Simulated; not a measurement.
# Au(111) / 3 × (3 Pd(111), 3 Au(111)) / Au(111): do interface resistances add?, part 2 of 2

Wanted: transmission through repeats of Au(111) / 3 × (3 Pd(111), 3 Au(111)) / Au(111).

unnamed code; plane-wave DFT, PBE, PAW files; ballistic transport by layer matching (Landauer), zero bias; PAW set soft_1.

So far, transmission per spin nearest the Fermi level: step 2 (with 3 films) 0.527.

## 3. With 4 films, bilayers 4

The stack now holds 4 films; the k-mesh follows the cell, and the energies span -0.27 to 0.27 eV.

System of this step: Au(111) / 4 × (3 Pd(111), 3 Au(111)) / Au(111). The cell holds 30 atoms: 18 Au and 12 Pd. Its edges and angles: a = 2.884 Å, b = 2.884 Å, c = 66.899 Å, α = 90.0°, β = 90.0°, γ = 120.0°. It derives from Au and Pd. Regions: lead, 9 atoms (9 Au); films, 21 atoms (12 Pd and 9 Au). The structure is stacked along c, and the current runs across the ab planes.

Input file input.yaml:

```yaml
crystal:
  lattice:
    - [2.8837582304, 0.0, 0.0]
    - [-1.4418791152, 2.4974078859, 0.0]
    - [0.0, 0.0, 66.8987069539]
  atoms:
    - { symbol: Au, position: [0.0, 0.0, 0.0175980885] }
    - { symbol: Au, position: [0.3333333333, 0.6666666667, 0.0527942656] }
    - { symbol: Au, position: [0.6666666667, 0.3333333333, 0.0879904427] }
    - { symbol: Au, position: [0.0, 0.0, 0.1231866197] }
    - { symbol: Pd, position: [0.3333333333, 0.6666666667, 0.1560542421] }
    - { symbol: Pd, position: [0.6666666667, 0.3333333333, 0.1865933099] }
    - { symbol: Pd, position: [0.0, 0.0, 0.2171323776] }
    - { symbol: Au, position: [0.3333333333, 0.6666666667, 0.25] }
    - { symbol: Au, position: [0.6666666667, 0.3333333333, 0.2851961771] }
    - { symbol: Au, position: [0.0, 0.0, 0.3203923541] }
    - { symbol: Pd, position: [0.3333333333, 0.6666666667, 0.3532599765] }
    - { symbol: Pd, position: [0.6666666667, 0.3333333333, 0.3837990443] }
    - { symbol: Pd, position: [0.0, 0.0, 0.414338112] }
    - { symbol: Au, position: [0.3333333333, 0.6666666667, 0.4472057344] }
    - { symbol: Au, position: [0.6666666667, 0.3333333333, 0.4824019115] }
    - { symbol: Au, position: [0.0, 0.0, 0.5175980885] }
    - { symbol: Pd, position: [0.3333333333, 0.6666666667, 0.5504657109] }
    - { symbol: Pd, position: [0.6666666667, 0.3333333333, 0.5810047787] }
    - { symbol: Pd, position: [0.0, 0.0, 0.6115438464] }
    - { symbol: Au, position: [0.3333333333, 0.6666666667, 0.6444114688] }
    - { symbol: Au, position: [0.6666666667, 0.3333333333, 0.6796076459] }
    - { symbol: Au, position: [0.0, 0.0, 0.7148038229] }
    - { symbol: Pd, position: [0.3333333333, 0.6666666667, 0.7476714453] }
    - { symbol: Pd, position: [0.6666666667, 0.3333333333, 0.7782105131] }
    - { symbol: Pd, position: [0.0, 0.0, 0.8087495808] }
    - { symbol: Au, position: [0.3333333333, 0.6666666667, 0.8416172032] }
    - { symbol: Au, position: [0.6666666667, 0.3333333333, 0.8768133803] }
    - { symbol: Au, position: [0.0, 0.0, 0.9120095573] }
    - { symbol: Au, position: [0.3333333333, 0.6666666667, 0.9472057344] }
    - { symbol: Au, position: [0.6666666667, 0.3333333333, 0.9824019115] }
kpoints:
  mp_grid: { grid: [15, 15, 1] }
hamiltonian:
  xc: pbe
  pseudopotentials: { kind: paw, paw: { folder: soft_1 } }
scf:
  occupations: { method: fermi_dirac, width: 0.1 }
output:
  transmission:
    leads: [[0, 1]]
    kmesh: [30, 30]
    e_range: [-0.27, 0.27]
    de: 0.036
  write_potential: true
  write_density: true
  volumetric_format: npy
```

On the command line:

```bash
dft run input.yaml --threads 4 --pin off --max-ram 8192MiB --backend cpu --events-out ev --progress --plain --runs-dir out
```

Numbers of over 12 decimals in the logs are rounded to 6 here.

Log:

```text
[...]
Crystal: 30 atoms, lattice volume = 481.799 Å³
Basis set: ecut = 420 eV, 9415 PW (Γ)
Bands: 335, of which v1, the nominal top of the filled ones, is band 279 counted from 1 (278 counted from 0)
Symmetry: 12 space group operations
[...]
k-points: 27 of 225
[...]
--- Transmission ---
  basis      : 61 plane waves across, 101 finite elements along
  points     : 91, standing for a mesh of 30 x 30
[...]
filled         : 31.7 meV over the level at which it is neutral
    channels       : 7.966667e-1 a spin
[...]
slowest decay  : 0.0844 /Å at (0.0667, 0.0000)
  junction   : crystal 0 to crystal 0, -0.70 to 63.85 Å
    transmission   : 5.369127e-1 a spin
[...]
resistance     : 5.9495e-4 Ω µm² beyond half of each lead's own
[key lines of the parts left out:]
SCF converged after 16 iterations
Free energy (F): -320396.127250 eV
Fermi energy:    20.275394 eV
```

Run time: 3.6 min. Hardware: 4 threads of Intel Xeon Platinum 8259CL at 2.50GHz (Skylake/Cascade Lake), shared host; peak memory 4.7 GiB; 14 min of CPU time.

This step gave:

```yaml
free_energy: -320396.1272 eV
energy_at_zero_smearing: -320395.7456 eV
fermi_energy: 20.28 eV
step_of_the_lead_s_potential: 2.6 meV
ballistic_conductance_of_the_lead: 8.55e14 S/m²
lead_conductance_per_cell: 0.7943 G₀
conductance_of_the_junction: 5.67e14 S/m²
junction_conductance_per_cell: 0.5266 G₀
estimated_errors_of_the_junction_s_conductance: 1.1, 0.4, 4.5, 2.4, 2.9 % (energy step, band edges, k-mesh, leads' steps, distance from neutral)
area_resistance_that_the_stack_adds_contact_term_taken_off_spin_by_spin: 0.5949 fΩ m²
```

Per spin. Transmission, zone mean against energy, zero at the Fermi level:

| energy (eV) | transmission, zone mean |
| --- | --- |
| -0.270 | 0.541 |
| -0.234 | 0.539 |
| -0.198 | 0.492 |
| -0.162 | 0.541 |
| -0.126 | 0.524 |
| -0.090 | 0.491 |
| -0.054 | 0.490 |
| -0.018 | 0.505 |
| 0.018 | 0.537 |
| 0.054 | 0.580 |
| 0.090 | 0.566 |
| 0.126 | 0.534 |
| 0.162 | 0.527 |
| 0.198 | 0.539 |
| 0.234 | 0.556 |
| 0.270 | 0.591 |

The conductance of the junction is 5.7e14 S/m², 1.1 % under the 5.7e14 S/m² of the last finished run, within the error estimates, leads' steps apart, of 4.3 and 4.5 %.

## 4. With 5 films, bilayers 5

The stack now holds 5 films; the k-mesh follows the cell, and the energies span -0.27 to 0.27 eV.

System of this step: Au(111) / 5 × (3 Pd(111), 3 Au(111)) / Au(111). The cell holds 36 atoms: 21 Au and 15 Pd. Its edges and angles: a = 2.884 Å, b = 2.884 Å, c = 80.092 Å, α = 90.0°, β = 90.0°, γ = 120.0°. It derives from Au and Pd. Regions: lead, 9 atoms (9 Au); films, 27 atoms (15 Pd and 12 Au). The structure is stacked along c, and the current runs across the ab planes.

Input file input.yaml:

```yaml
crystal:
  lattice:
    - [2.8837582304, 0.0, 0.0]
    - [-1.4418791152, 2.4974078859, 0.0]
    - [0.0, 0.0, 80.0915155894]
  atoms:
    - { symbol: Au, position: [0.0, 0.0, 0.0146993019] }
    - { symbol: Au, position: [0.3333333333, 0.6666666667, 0.0440979057] }
    - { symbol: Au, position: [0.6666666667, 0.3333333333, 0.0734965095] }
    - { symbol: Au, position: [0.0, 0.0, 0.1028951133] }
    - { symbol: Pd, position: [0.3333333333, 0.6666666667, 0.1303487259] }
    - { symbol: Pd, position: [0.6666666667, 0.3333333333, 0.1558573472] }
    - { symbol: Pd, position: [0.0, 0.0, 0.1813659686] }
    - { symbol: Au, position: [0.3333333333, 0.6666666667, 0.2088195811] }
    - { symbol: Au, position: [0.6666666667, 0.3333333333, 0.238218185] }
    - { symbol: Au, position: [0.0, 0.0, 0.2676167888] }
    - { symbol: Pd, position: [0.3333333333, 0.6666666667, 0.2950704013] }
    - { symbol: Pd, position: [0.6666666667, 0.3333333333, 0.3205790227] }
    - { symbol: Pd, position: [0.0, 0.0, 0.346087644] }
    - { symbol: Au, position: [0.3333333333, 0.6666666667, 0.3735412566] }
    - { symbol: Au, position: [0.6666666667, 0.3333333333, 0.4029398604] }
    - { symbol: Au, position: [0.0, 0.0, 0.4323384642] }
    - { symbol: Pd, position: [0.3333333333, 0.6666666667, 0.4597920768] }
    - { symbol: Pd, position: [0.6666666667, 0.3333333333, 0.4853006981] }
    - { symbol: Pd, position: [0.0, 0.0, 0.5108093194] }
    - { symbol: Au, position: [0.3333333333, 0.6666666667, 0.538262932] }
    - { symbol: Au, position: [0.6666666667, 0.3333333333, 0.5676615358] }
    - { symbol: Au, position: [0.0, 0.0, 0.5970601396] }
    - { symbol: Pd, position: [0.3333333333, 0.6666666667, 0.6245137522] }
    - { symbol: Pd, position: [0.6666666667, 0.3333333333, 0.6500223735] }
    - { symbol: Pd, position: [0.0, 0.0, 0.6755309949] }
    - { symbol: Au, position: [0.3333333333, 0.6666666667, 0.7029846074] }
    - { symbol: Au, position: [0.6666666667, 0.3333333333, 0.7323832112] }
    - { symbol: Au, position: [0.0, 0.0, 0.761781815] }
    - { symbol: Pd, position: [0.3333333333, 0.6666666667, 0.7892354276] }
    - { symbol: Pd, position: [0.6666666667, 0.3333333333, 0.814744049] }
    - { symbol: Pd, position: [0.0, 0.0, 0.8402526703] }
    - { symbol: Au, position: [0.3333333333, 0.6666666667, 0.8677062829] }
    - { symbol: Au, position: [0.6666666667, 0.3333333333, 0.8971048867] }
    - { symbol: Au, position: [0.0, 0.0, 0.9265034905] }
    - { symbol: Au, position: [0.3333333333, 0.6666666667, 0.9559020943] }
    - { symbol: Au, position: [0.6666666667, 0.3333333333, 0.9853006981] }
kpoints:
  mp_grid: { grid: [15, 15, 1] }
hamiltonian:
  xc: pbe
  pseudopotentials: { kind: paw, paw: { folder: soft_1 } }
scf:
  occupations: { method: fermi_dirac, width: 0.1 }
output:
  transmission:
    leads: [[0, 1]]
    kmesh: [30, 30]
    e_range: [-0.27, 0.27]
    de: 0.036
  write_potential: true
  write_density: true
  volumetric_format: npy
```

Log:

```text
[...]
Crystal: 36 atoms, lattice volume = 576.813 Å³
Basis set: ecut = 420 eV, 11271 PW (Γ)
Bands: 402, of which v1, the nominal top of the filled ones, is band 335 counted from 1 (334 counted from 0)
Symmetry: 12 space group operations
[...]
k-points: 27 of 225
[...]
--- Transmission ---
  basis      : 61 plane waves across, 122 finite elements along
  points     : 91, standing for a mesh of 30 x 30
[...]
filled         : 32.6 meV over the level at which it is neutral
    channels       : 7.966667e-1 a spin
[...]
slowest decay  : 0.0845 /Å at (0.0667, 0.0000)
  junction   : crystal 0 to crystal 0, -0.70 to 77.04 Å
    transmission   : 5.327175e-1 a spin
[...]
resistance     : 6.1284e-4 Ω µm² beyond half of each lead's own
[key lines of the parts left out:]
SCF converged after 17 iterations
Free energy (F): -380768.376607 eV
Fermi energy:    20.253723 eV
```

Wall time 5.2 min (4 threads); peak memory 6.5 GiB; 20 min of CPU time.

This step gave:

- free energy: -380768.3766 eV
- energy at zero smearing: -380767.9062 eV
- Fermi energy: 20.25 eV
- estimated errors of the lead's conductance: 0, 4.1, 0.4 % (band edges, k-mesh, distance from neutral)
- lead conductance per cell: 0.7944 G₀
- conductance of the junction: 5.61e14 S/m²
- junction conductance per cell: 0.5213 G₀
- estimated errors of the junction's conductance: 0.4, 0.4, 4.7, 2.7, 2.8 % (energy step, band edges, k-mesh, leads' steps, distance from neutral)
- area resistance that the stack adds (contact term taken off, spin by spin): 0.6128 fΩ m²

Per spin. The transmission, zone mean by energy, zero at the Fermi level:

| energy (eV) | transmission, zone mean |
| --- | --- |
| -0.270 | 0.535 |
| -0.234 | 0.538 |
| -0.198 | 0.492 |
| -0.162 | 0.530 |
| -0.126 | 0.540 |
| -0.090 | 0.490 |
| -0.054 | 0.498 |
| -0.018 | 0.507 |
| 0.018 | 0.533 |
| 0.054 | 0.554 |
| 0.090 | 0.555 |
| 0.126 | 0.547 |
| 0.162 | 0.517 |
| 0.198 | 0.536 |
| 0.234 | 0.593 |
| 0.270 | 0.583 |

The conductance of the junction is 5.6e14 S/m², 1.00 % under the 5.7e14 S/m² of the last finished run, within the error estimates, leads' steps apart, of 4.5 and 4.7 %.

## 5. The ladder

Times are for 4 threads of Intel Xeon Platinum 8259CL at 2.50GHz (Skylake/Cascade Lake), shared host. Results by setting:

| no. | bilayers | area resistance that the stack adds (contact term taken off, spin by spin) (fΩ m²) | conductance of the junction (S/m²) | time | memory (GiB) |
| --- | --- | --- | --- | --- | --- |
| 1 | 3 | 0.5763 | 5.73e14 | 5 min | 3.1 |
| 2 | 4 | 0.5949 | 5.67e14 | 3.6 min | 4.7 |
| 3 | 5 | 0.6128 | 5.61e14 | 5.2 min | 6.5 |

## 6. With 4 films

A repeat with a deliberate mistake in the input, to see how the program answers it.

This step: plane-wave DFT, PBE, PAW files; ballistic transport by layer matching (Landauer), zero bias; changed: output.transmission.e_range = [1, -1], scf.max_iter = 100.

System of this step: Au(111) / 4 × (3 Pd(111), 3 Au(111)) / Au(111). The cell holds 30 atoms: 18 Au and 12 Pd. Its edges and angles: a = 2.884 Å, b = 2.884 Å, c = 66.899 Å, α = 90.0°, β = 90.0°, γ = 120.0°. It derives from Au and Pd. Regions: lead, 9 atoms (9 Au); films, 21 atoms (12 Pd and 9 Au). The structure is stacked along c, and the current runs across the ab planes.

Input file input.yaml:

```yaml
crystal:
  lattice:
    - [2.8837582304, 0.0, 0.0]
    - [-1.4418791152, 2.4974078859, 0.0]
    - [0.0, 0.0, 66.8987069539]
  atoms:
    - { symbol: Au, position: [0.0, 0.0, 0.0175980885] }
    - { symbol: Au, position: [0.3333333333, 0.6666666667, 0.0527942656] }
    - { symbol: Au, position: [0.6666666667, 0.3333333333, 0.0879904427] }
    - { symbol: Au, position: [0.0, 0.0, 0.1231866197] }
    - { symbol: Pd, position: [0.3333333333, 0.6666666667, 0.1560542421] }
    - { symbol: Pd, position: [0.6666666667, 0.3333333333, 0.1865933099] }
    - { symbol: Pd, position: [0.0, 0.0, 0.2171323776] }
    - { symbol: Au, position: [0.3333333333, 0.6666666667, 0.25] }
    - { symbol: Au, position: [0.6666666667, 0.3333333333, 0.2851961771] }
    - { symbol: Au, position: [0.0, 0.0, 0.3203923541] }
    - { symbol: Pd, position: [0.3333333333, 0.6666666667, 0.3532599765] }
    - { symbol: Pd, position: [0.6666666667, 0.3333333333, 0.3837990443] }
    - { symbol: Pd, position: [0.0, 0.0, 0.414338112] }
    - { symbol: Au, position: [0.3333333333, 0.6666666667, 0.4472057344] }
    - { symbol: Au, position: [0.6666666667, 0.3333333333, 0.4824019115] }
    - { symbol: Au, position: [0.0, 0.0, 0.5175980885] }
    - { symbol: Pd, position: [0.3333333333, 0.6666666667, 0.5504657109] }
    - { symbol: Pd, position: [0.6666666667, 0.3333333333, 0.5810047787] }
    - { symbol: Pd, position: [0.0, 0.0, 0.6115438464] }
    - { symbol: Au, position: [0.3333333333, 0.6666666667, 0.6444114688] }
    - { symbol: Au, position: [0.6666666667, 0.3333333333, 0.6796076459] }
    - { symbol: Au, position: [0.0, 0.0, 0.7148038229] }
    - { symbol: Pd, position: [0.3333333333, 0.6666666667, 0.7476714453] }
    - { symbol: Pd, position: [0.6666666667, 0.3333333333, 0.7782105131] }
    - { symbol: Pd, position: [0.0, 0.0, 0.8087495808] }
    - { symbol: Au, position: [0.3333333333, 0.6666666667, 0.8416172032] }
    - { symbol: Au, position: [0.6666666667, 0.3333333333, 0.8768133803] }
    - { symbol: Au, position: [0.0, 0.0, 0.9120095573] }
    - { symbol: Au, position: [0.3333333333, 0.6666666667, 0.9472057344] }
    - { symbol: Au, position: [0.6666666667, 0.3333333333, 0.9824019115] }
kpoints:
  mp_grid: { grid: [15, 15, 1] }
hamiltonian:
  xc: pbe
  pseudopotentials: { kind: paw, paw: { folder: soft_1 } }
scf:
  occupations: { method: fermi_dirac, width: 0.1 }
  max_iter: 100
output:
  transmission: { leads: [[0, 1]], kmesh: [30, 30], e_range: [1, -1], de: 0.036 }
  write_potential: true
  write_density: true
  volumetric_format: npy
```

Log:

```text
Error: invalid value for `output.transmission.e_range`: [1, -1] eV must be finite with min < max
```

Run time: 0.09 s. Hardware: 4 threads; peak memory 0.081 GiB.

The input was rejected at the start.

The program's message: “Error: invalid value for `output.transmission.e_range`: [1, -1] eV must be finite with min < max”

The change that led to it: output.transmission.e_range = [1, -1].

## 7. What came out

```json
{
 "area resistance, 3 films": "0.576 fΩ m²",
 "area resistance, 4 films": "0.595 fΩ m²",
 "area resistance, 5 films": "0.613 fΩ m²"
}
```

**Reading.** The stack adds 0.58 fΩ m² with 3 films and 0.61 fΩ m² with 5. From 4 films on no step exceeds the two runs' error estimates together, so further interfaces add little that these runs resolve. Atoms sit on ideal sites and aren't relaxed. Spin-orbit coupling is left out, which matters for Au. Pd(111) is stretched by 4.8 % in plane to fit Au(111), at its own atomic volume.

[Logs are printed without paths, hosts, clocks, repeated set-up lines and the standing remarks that a program may print on its own settings, such as how far it seeks lower states.]

[Hosts, paths, dates, database ids (printed as entryN), source tags and the programs' standing remarks are cut or masked in the printed files.]
